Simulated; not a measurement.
**Gap series from Pt(100) / 4.0 Å vacuum / Pt(100)**

Wanted: the decay constant and apparent barrier from a series of gaps about Pt(100) / 4.0 Å vacuum / Pt(100).

Main program and level: unnamed code; plane-wave DFT, PBE, PAW files; density and current solved under bias between two reservoirs (Landauer), atoms on ideal sites; PAW set soft_1.

### Step 1. The structure

The cell holds 26 atoms: 26 Pt. Cell: a = 2.773 Å, b = 2.773 Å, c = 65.062 Å, α = 90.0°, β = 90.0°, γ = 90.0°. It derives from Pt. Regions: left lead, 13 atoms (13 Pt); right lead, 13 atoms (13 Pt). Vacuum lies along c.

### Step 2. Gap of 4.0 Å

The density is solved on a 7×7 mesh with one point along the slab's normal, since vacuum closes the cell; the transmission takes a finer 16×16 mesh, because tunnelling weighs small parts of the zone. The current is taken at 300 K, and the energy step of 0.036 eV resolves that Fermi function; the density is filled with the wider smearing of 0.1 eV, which the coarser mesh needs. The outer part of each lead acts as a reservoir.

input.yaml reads:

```yaml
crystal:
  lattice:
    - [2.7731313745, 0.0, 0.0]
    - [0.0, 2.7731313745, 0.0]
    - [0.0, 0.0, 65.0616]
  atoms:
    - { symbol: Pt, position: [0.0, 0.0, 0.1075903451] }
    - { symbol: Pt, position: [0.5, 0.5, 0.1377294748] }
    - { symbol: Pt, position: [0.0, 0.0, 0.1678686045] }
    - { symbol: Pt, position: [0.5, 0.5, 0.1980077342] }
    - { symbol: Pt, position: [0.0, 0.0, 0.2281468639] }
    - { symbol: Pt, position: [0.5, 0.5, 0.2582859936] }
    - { symbol: Pt, position: [0.0, 0.0, 0.2884251233] }
    - { symbol: Pt, position: [0.5, 0.5, 0.318564253] }
    - { symbol: Pt, position: [0.0, 0.0, 0.3487033826] }
    - { symbol: Pt, position: [0.5, 0.5, 0.3788425123] }
    - { symbol: Pt, position: [0.0, 0.0, 0.408981642] }
    - { symbol: Pt, position: [0.5, 0.5, 0.4391207717] }
    - { symbol: Pt, position: [0.0, 0.0, 0.4692599014] }
    - { symbol: Pt, position: [0.0, 0.0, 0.5307400986] }
    - { symbol: Pt, position: [0.5, 0.5, 0.5608792283] }
    - { symbol: Pt, position: [0.0, 0.0, 0.591018358] }
    - { symbol: Pt, position: [0.5, 0.5, 0.6211574877] }
    - { symbol: Pt, position: [0.0, 0.0, 0.6512966174] }
    - { symbol: Pt, position: [0.5, 0.5, 0.681435747] }
    - { symbol: Pt, position: [0.0, 0.0, 0.7115748767] }
    - { symbol: Pt, position: [0.5, 0.5, 0.7417140064] }
    - { symbol: Pt, position: [0.0, 0.0, 0.7718531361] }
    - { symbol: Pt, position: [0.5, 0.5, 0.8019922658] }
    - { symbol: Pt, position: [0.0, 0.0, 0.8321313955] }
    - { symbol: Pt, position: [0.5, 0.5, 0.8622705252] }
    - { symbol: Pt, position: [0.0, 0.0, 0.8924096549] }
kpoints:
  mp_grid: { grid: [7, 7, 1] }
hamiltonian:
  xc: pbe
  pseudopotentials: { kind: paw, paw: { folder: soft_1 } }
scf:
  occupations: { method: fermi_dirac, width: 0.1 }
  max_iter: 80
output:
  current_voltage:
    leads: [[5, 7], [18, 20]]
    bias: [0.4, 0.8]
    kmesh: [16, 16]
    de: 0.036
    electrode_ends: [12, 13]
  write_potential: true
  write_density: true
  volumetric_format: npy
  elf: true
```

Run with:

```sh
$ dft run input.yaml --threads 8 --pin off --max-ram 15360MiB --backend cpu --events-out ev --progress --plain --runs-dir out
```

Numbers of over 12 decimals in the logs are rounded to 6 here.

Log:

```text
Engine: dft, x86_64-unknown-linux-gnu
Pseudopotentials: kind: paw
Pseudopotential: Pt, paw, valence charge 18, recommended cutoff 420 eV (normal), soft_1/Pt.paw
Functional definition: PBE
  parameter kappa = 0.804
  parameter beta = 0.066725
  exchange = pbe_x(kappa = kappa, mu = beta*pi^2/3)
  correlation = pbe_c(beta = beta)
Crystal: 26 atoms, lattice volume = 500.340 Å³
Basis set: ecut = 420 eV, 9965 PW (Γ)
Bands: 281, of which v1, the nominal top of the filled ones, is band 234 counted from 1 (233 counted from 0)
Symmetry: 16 space group operations
Space group: P4/mmm (ITA 123), of the structure as read, at distance tolerance 7.9e-5 Å
k-points: 10 of 49
Non-local potential: Pt, projectors of the file, l = 0: 3, l = 1: 2, l = 2: 2, l = 3: 1
PAW form: soft (Blöchl's): semilocal exchange-correlation on the pseudo side does not see the compensation charge
PAW one-centre angular grid: Pt, 590 points (default); XC on 64 Gauss nodes
Initial density: superposition of atomic densities (neutral atoms: chi_scale 0, normalization atom)
Initial wavefunctions: pseudopotential atomic-orbital guess
Functional: x = pbe(κ = 0.804, μ = 0.219515), c = pbe(β = 0.066725)
SCF iter   1: F=—  HF=-325648.158140 eV  |F-HF|=—  |Δ(HF+E_count)|=         —  Δρ=7.80e-2  dr2=7.58e1  ethr=3.10e-3  ⟨swp⟩=6.2  Hψ=10307  notcnv=0  defer=101
preconditioner: auto → LDOS  [metal: Δε(μ)=0.006 eV  Ē_g=8.100 eV  σ=0.100 eV  W_gap=0.01  n_scr=178 (ndim 8)  ℏωp=26.8 eV  f_vac=0.191  D(μ)=41.59/eV (n_scr^D=520)  β→1.0]
SCF iter   2: F=—  HF=-325646.873704 eV  |F-HF|=—  |Δ(HF+E_count)|=    1.28e0  Δρ=6.77e-2  dr2=2.27e1  ethr=3.10e-3  ⟨swp⟩=3.1  Hψ=6659  notcnv=0  defer=219
SCF iter   3: F=—  HF=-325639.673574 eV  |F-HF|=—  |Δ(HF+E_count)|=    7.20e0  Δρ=1.34e-2  dr2=3.06e0  ethr=3.10e-3  ⟨swp⟩=2.1  Hψ=5286  notcnv=0  defer=241
SCF iter   4: F=—  HF=-325639.377766 eV  |F-HF|=—  |Δ(HF+E_count)|=   2.96e-1  Δρ=3.19e-3  dr2=2.34e-1  ethr=6.54e-4  ⟨swp⟩=2.2  Hψ=4329  notcnv=0  defer=241
SCF iter   5: F=—  HF=-325639.357689 eV  |F-HF|=—  |Δ(HF+E_count)|=   2.01e-2  Δρ=1.56e-3  dr2=5.42e-2  ethr=5.00e-5  ⟨swp⟩=2.1  Hψ=3922  notcnv=0  defer=241
SCF iter   6: F=—  HF=-325639.356128 eV  |F-HF|=—  |Δ(HF+E_count)|=   1.56e-3  Δρ=7.70e-4  dr2=1.05e-2  ethr=1.16e-5  ⟨swp⟩=1.9  Hψ=3347  notcnv=0  defer=241
SCF iter   7: F=—  HF=-325639.355347 eV  |F-HF|=—  |Δ(HF+E_count)|=   7.81e-4  Δρ=2.95e-4  dr2=1.57e-3  ethr=2.24e-6  ⟨swp⟩=1.8  Hψ=3465  notcnv=0  defer=241
SCF iter   8: F=—  HF=-325639.355278 eV  |F-HF|=—  |Δ(HF+E_count)|=   6.92e-5  Δρ=9.43e-5  dr2=1.60e-4  ethr=3.36e-7  ⟨swp⟩=1.9  Hψ=3430  notcnv=0  defer=241
SCF iter   9: F=—  HF=-325639.355280 eV  |F-HF|=—  |Δ(HF+E_count)|=   2.38e-6  Δρ=4.11e-5  dr2=3.34e-5  ethr=3.43e-8  ⟨swp⟩=1.9  Hψ=3106  notcnv=0  defer=241
SCF iter  10: F=—  HF=-325639.354452 eV  |F-HF|=—  |Δ(HF+E_count)|=   8.28e-4  Δρ=1.67e-5  dr2=3.72e-6  ethr=7.14e-9  ⟨swp⟩=1.6  Hψ=3121  notcnv=0  defer=241
SCF iter  11: F=—  HF=-325639.354452 eV  |F-HF|=—  |Δ(HF+E_count)|=   7.01e-8  Δρ=7.22e-6  dr2=8.17e-7  ethr=7.95e-10  ⟨swp⟩=2.0  Hψ=3433  notcnv=0  defer=241
SCF iter  12: F=-325639.354452 eV  HF=-325639.354452 eV  |F-HF|=8.09e-8  |Δ(HF+E_count)|=  5.82e-11  Δρ=2.39e-6  dr2=8.84e-8  ethr=2.14e-11  ⟨swp⟩=11.7  Hψ=13194  notcnv=0
SCF 1 converged in 12 iterations: F = -325639.354452 eV  dr2 = 8.84e-8
  greatest PAW one-centre occupation: 1.000 electrons in one spin orbital (limit 2), on the Pt atom at site 15 (counted from 0), in its partial waves of l = 0
bias +0 V, iteration  1: dr2 2.40e-1 eV, mean Fermi level 17.1111 eV
bias +0 V, iteration  2: dr2 5.57e-3 eV, mean Fermi level 17.1083 eV
bias +0 V, iteration  3: dr2 3.70e-3 eV, mean Fermi level 17.1123 eV
bias +0 V, iteration  4: dr2 2.36e-4 eV, mean Fermi level 17.1117 eV
bias +0 V, iteration  5: dr2 5.17e-5 eV, mean Fermi level 17.1124 eV
bias +0 V, iteration  6: dr2 7.31e-6 eV, mean Fermi level 17.1122 eV
bias +0 V, iteration  7: dr2 1.75e-6 eV, mean Fermi level 17.1123 eV
bias +0 V, iteration  8: dr2 1.60e-7 eV, mean Fermi level 17.1122 eV
bias +0 V, iteration  9: dr2 2.05e-8 eV, mean Fermi level 17.1122 eV
bias +0.4 V, iteration  1: dr2 1.38e3 eV, mean Fermi level 17.1320 eV
bias +0.4 V, iteration  2: dr2 2.12e2 eV, mean Fermi level 17.1185 eV
bias +0.4 V, iteration  3: dr2 1.29e0 eV, mean Fermi level 17.1112 eV
bias +0.4 V, iteration  4: dr2 3.66e-2 eV, mean Fermi level 17.1130 eV
bias +0.4 V, iteration  5: dr2 1.90e-3 eV, mean Fermi level 17.1127 eV
bias +0.4 V, iteration  6: dr2 1.34e-4 eV, mean Fermi level 17.1129 eV
bias +0.4 V, iteration  7: dr2 2.64e-4 eV, mean Fermi level 17.1126 eV
bias +0.4 V, iteration  8: dr2 1.87e-5 eV, mean Fermi level 17.1127 eV
bias +0.4 V, iteration  9: dr2 3.97e-6 eV, mean Fermi level 17.1127 eV
bias +0.4 V, iteration 10: dr2 2.15e-7 eV, mean Fermi level 17.1127 eV
bias +0.4 V, iteration 11: dr2 4.61e-8 eV, mean Fermi level 17.1127 eV
bias +0.8 V, iteration  1: dr2 4.90e-1 eV, mean Fermi level 17.1169 eV
bias +0.8 V, iteration  2: dr2 8.54e-2 eV, mean Fermi level 17.1143 eV
bias +0.8 V, iteration  3: dr2 5.16e-2 eV, mean Fermi level 17.1158 eV
bias +0.8 V, iteration  4: dr2 4.08e-3 eV, mean Fermi level 17.1151 eV
bias +0.8 V, iteration  5: dr2 3.36e-4 eV, mean Fermi level 17.1154 eV
bias +0.8 V, iteration  6: dr2 3.59e-4 eV, mean Fermi level 17.1151 eV
bias +0.8 V, iteration  7: dr2 1.28e-5 eV, mean Fermi level 17.1152 eV
bias +0.8 V, iteration  8: dr2 1.18e-5 eV, mean Fermi level 17.1152 eV
bias +0.8 V, iteration  9: dr2 4.37e-7 eV, mean Fermi level 17.1152 eV
bias +0.8 V, iteration 10: dr2 4.03e-7 eV, mean Fermi level 17.1152 eV
bias +0.8 V, iteration 11: dr2 3.65e-8 eV, mean Fermi level 17.1152 eV
transmission: 194 of 1935 steps passed
transmission: 387 of 1935 steps passed
[...]
transmission: 2025 of 2025 steps passed
WARN: The output density's exchange-correlation potential varies sharply where the density is thin. Do not read a vacuum level from v_tot or v_xc, or from such a field of the output density. On a cell that repeats whose density bears no net charge and no dipole along the vacuum's axis use v_es (v_loc + v_h of the components); under efield.dipole_correction with no amplitude use v_es + v_field, which holds any externa [...]
SCF converged after 12 iterations
Free energy (F): -325639.354452 eV
Harris-Foulkes:  -325639.354452 eV  (|F-HF|=8.09e-8)
Internal energy: -325637.884435 eV  (E = F + TS)
E sigma→0 (E₀):  -325638.619444 eV
Entropy (-TS):   -1.470017 eV (-56.539 meV/atom)
Fermi energy:    17.105994 eV
--- Per-component energies (eV) ---
  E_band       = -6242.030112
  E_kinetic    = 15524.555272
  E_local      = -863542.607106  (includes V_loc(G=0)·N_el)
  E_nonlocal   = 5301.816022
  E_hartree    = 425892.540879
  E_xc         = -6039.548264
  E_vxc        = -7054.487924  (∫ρ·V_xc dr)
  E_paw        = -246581.225934  (= ΣΔE_a)
  E_vpaw       = -8256.434403  (= ΣTr[D̂ρ^β])
  E_aug_tail   = 0.028931  (compensation charges beyond the density's cutoff)
  E_ewald      = 343806.555765
  E_smearing   = -1.470017  (= −TS)
  E_closure    = -0.000000  (closes the sum)
  Σ components = -325639.354452   (vs F -325639.354452, Δ=0.00e0)
--- Band table (eV; the first three rows and the last of 10) ---
  k-point 0: bands = [... 230 lower, 16.6537, 16.6603, 16.6603, 16.7282, 16.7283, 16.8924, 16.8925, 16.9283, ... 43 higher]
  k-point 1: bands = [... 230 lower, 16.3806, 16.4113, 16.4123, 16.5750, 16.6487, 16.6491, 16.7739, 16.7769, ... 43 higher]
  k-point 2: bands = [... 230 lower, 16.6221, 16.6271, 16.6495, 16.8109, 16.8116, 16.8265, 16.8955, 16.8997, ... 43 higher]
  k-point 9: bands = [... 230 lower, 17.7162, 17.7168, 17.7355, 17.7357, 18.0490, 18.0786, 18.8997, 18.9435, ... 43 higher]
--- Current–voltage curve ---
  leads      : [5, 7] from 7.00 to 30.53 and [18, 20] from 34.53 to 58.06 Å, reservoirs outside 21.97 and 43.09
  electrodes : end at 30.53 and 34.53 Å
  density    : 289 bands, filled at a thermal energy of 1.000e-1 eV; current at 300 K
  bias (V)   current (A)   every other point   every other energy   edges, levels   drop (V)   electrons moved   misfit (meV)   iterations
        +0      0.0000e0            0.0000e0             0.0000e0        0.0000e0     +0.000            0.00e0           36.5   9
      +0.4     9.0968e-6           9.1554e-6            9.1063e-6       1.4416e-8     +0.368           7.41e-3           41.8   11
      +0.8     1.8557e-5           1.7859e-5            1.8585e-5       3.7412e-8     +0.733           1.39e-2           48.5   11
  At 0 V the conductance is 3.0032e-5 S, 3.9052e14 S/m².
```

Run time: 8.4 min. Hardware: 8 threads of Intel Xeon Platinum 8223CL at 3.00GHz (Skylake/Cascade Lake), shared host; peak memory 7.2 GiB; 46 min of CPU time.

The column dr2 measures how far the density is from self-consistency, as an energy; F and HF (Harris–Foulkes) agree once it is small.

This step gave:

| Property | Result |
| --- | --- |
| free energy | -325639.3545 eV |
| energy at zero smearing | -325638.6194 eV |
| Fermi energy | 17.11 eV |
| conductance at 0 V | 3.91e14 S/m² |
| conductance at 0 V per cell | 0.3876 G₀ |
| current at 0.4 V | 9.10e-6 A |
| voltage drop at 0.4 V | 0.3677 V |
| current at 0.8 V | 1.86e-5 A |
| voltage drop at 0.8 V | 0.7335 V |
| cell area | 7.690 Å² |
| I/V at the lowest positive bias, per cell | 0.2935 G₀ |

Cell area 7.690 Å². The current through one cell, I by bias:

```tsv
bias (V)	current through one cell, I (μA)
0.000	0
0.400	9.10
0.800	18.6
```

Curves for up to five of the biases; the window between the two Fermi levels is ±V/2. Table of transmission per spin, zone mean by energy, zero at the mean Fermi level; read off at these points:

```tsv
energy (eV)	0 V	0.4 V	0.8 V
-0.684	-	-	0.350
-0.612	-	-	0.406
-0.540	-	-	0.438
-0.504	-	-	0.417
-0.432	-	0.441	0.411
-0.360	-	0.434	0.370
-0.288	0.507	0.431	0.311
-0.216	0.456	0.374	0.321
-0.180	0.459	0.365	0.308
-0.108	0.467	0.285	0.311
-0.036	0.441	0.292	0.302
0.000	0.406	0.283	0.300
0.036	0.331	0.291	0.295
0.108	0.285	0.270	0.300
0.180	0.266	0.262	0.284
0.216	0.272	0.243	0.274
0.288	0.261	0.252	0.268
0.360	-	0.248	0.245
0.432	-	0.250	0.241
0.504	-	-	0.247
0.540	-	-	0.240
0.612	-	-	0.243
0.684	-	-	0.243
```

The open channels of the leads at 0 V, zone mean by energy, zero at the Fermi level:

```tsv
energy (eV)	channels left	channels right
-0.288	2.34	2.34
-0.252	2.44	2.44
-0.216	2.33	2.33
-0.180	2.42	2.42
-0.144	2.52	2.52
-0.108	2.55	2.55
-0.072	2.30	2.30
-0.036	2.18	2.18
0.000	2.11	2.11
0.036	1.75	1.75
0.072	1.69	1.69
0.108	1.43	1.43
0.144	1.35	1.35
0.180	1.32	1.32
0.216	1.18	1.18
0.252	1.18	1.18
0.288	1.11	1.11
```

Table of Hartree potential energy less that at 0 V, planar mean by z:

```tsv
z (Å)	0.4 V (eV)	0.8 V (eV)
2.5	0.0908	0.187
5.0	0.178	0.360
7.5	0.200	0.402
10.0	0.200	0.402
12.5	0.198	0.399
15.0	0.195	0.393
17.5	0.187	0.377
20.0	0.182	0.367
22.5	0.189	0.377
25.0	0.185	0.369
27.5	0.180	0.355
30.0	0.177	0.326
32.5	-0.00161	-0.0141
35.0	-0.178	-0.360
37.5	-0.179	-0.358
40.0	-0.185	-0.367
42.5	-0.188	-0.372
45.0	-0.183	-0.364
47.5	-0.186	-0.371
50.0	-0.194	-0.387
52.5	-0.197	-0.392
55.0	-0.198	-0.395
57.5	-0.199	-0.396
60.0	-0.179	-0.353
62.5	-0.0922	-0.178
65.0	-0.00176	0.00228
```

Valence density in the ca plane at fractional y = 0.000, with atoms of Pt within 0.2 Å of it. It is the smooth field of the valence electrons, not physical close to the nuclei.

Values in units of 1e0 e/Å³, 5 rows by 16 columns, each cell a mean:
```
1.2 0.2 1.6 7.1 0.9 0.2 2.0 6.9 0.7 0.2 2.4 6.6 0.4 0.0 0.0 0.0
0.4 0.3 0.4 1.3 0.4 0.3 0.5 1.2 0.3 0.3 0.5 1.2 0.1 0.0 0.0 0.0
0.3 0.3 0.3 0.4 0.3 0.3 0.3 0.4 0.3 0.3 0.3 0.4 0.1 0.0 0.0 0.0
0.6 0.2 0.7 2.8 0.5 0.2 0.8 2.7 0.4 0.2 1.0 2.6 0.2 0.0 0.0 0.0
1.5 0.2 2.1 9.0 1.2 0.2 2.6 8.8 0.9 0.2 3.2 8.4 0.6 0.0 0.0 0.0
```
Columns run along c (16.0 Å, from fractional 0.72 to 0.97 of the cell), rows up along a (2.8 Å). Atoms in or near the plane, at fractional coordinates: Pt at (0.77, 0.00), Pt at (0.83, 0.00), Pt at (0.89, 0.00).

Electrostatic potential energy in the ca plane at fractional y = 0.000, with atoms of Pt within 0.2 Å of it. With pseudopotentials it is smooth inside the atoms' cores, unlike the true potential.

Ten even steps from '0' (-53 eV) to '9' (23 eV), each cell a mean:
```
38999983000489999720015899997200169999999999
68999986323799999852247999998522489999999999
89999998767899999987679999999877899999999999
99999999989999999999899999999999999999999999
99999999888999999998889999999888899999999999
79999997545899999874458999998644689999999999
48999984101589999831026999997300279999999999
37999973000489999720005899996100169999999999
```
Columns run along c (16.0 Å, from fractional 0.72 to 0.97 of the cell; values clipped at the 3rd and 97th percentile), rows up along a (2.8 Å). Atoms in or near the plane, at fractional coordinates: Pt at (0.77, 0.00), Pt at (0.83, 0.00), Pt at (0.89, 0.00).

ELF in the ca plane at fractional y = 0.000, with atoms of Pt within 0.2 Å of it. It is the smooth field of the valence electrons, not physical close to the nuclei.

Values, 5 rows by 16 columns, each cell a mean:
```
0.33 0.17 0.36 0.55 0.31 0.17 0.38 0.55 0.28 0.17 0.41 0.55 0.30 0.07 0.01 0.00
0.25 0.24 0.25 0.34 0.25 0.24 0.26 0.34 0.24 0.24 0.26 0.35 0.22 0.05 0.00 0.00
0.25 0.27 0.25 0.27 0.25 0.27 0.25 0.27 0.25 0.26 0.23 0.30 0.21 0.04 0.00 0.00
0.27 0.22 0.28 0.43 0.26 0.22 0.29 0.43 0.25 0.21 0.31 0.43 0.24 0.06 0.00 0.00
0.36 0.15 0.39 0.58 0.33 0.15 0.42 0.58 0.31 0.15 0.45 0.57 0.32 0.08 0.01 0.00
```
Columns run along c (16.0 Å, from fractional 0.72 to 0.97 of the cell), rows up along a (2.8 Å). Atoms in or near the plane, at fractional coordinates: Pt at (0.77, 0.00), Pt at (0.83, 0.00), Pt at (0.89, 0.00).

I/V at 0.4 V is 0.2935 G0 per cell. The conductance at 0 V is 1.3 times that: the 0 V transmission averaged over ±0.2 eV is 0.38; the step from there to 0.29 is the change of the transmission under bias.

By hand: at 0.8 V the transmission averages 0.300 per spin between −V/2 and V/2, so I ≈ G0 T V = 7.748×10⁻⁵ S × 0.300 × 0.8 V = 1.9e-5 A, against 1.9e-5 A from the program's sum.

(Continued in part 2 of 2.)

[Logs are printed without paths, hosts, clocks, repeated set-up lines and the standing remarks that a program may print on its own settings, such as how far it seeks lower states.]

[Hosts, paths, dates, database ids (printed as entryN), source tags and the programs' standing remarks are cut or masked in the printed files.]
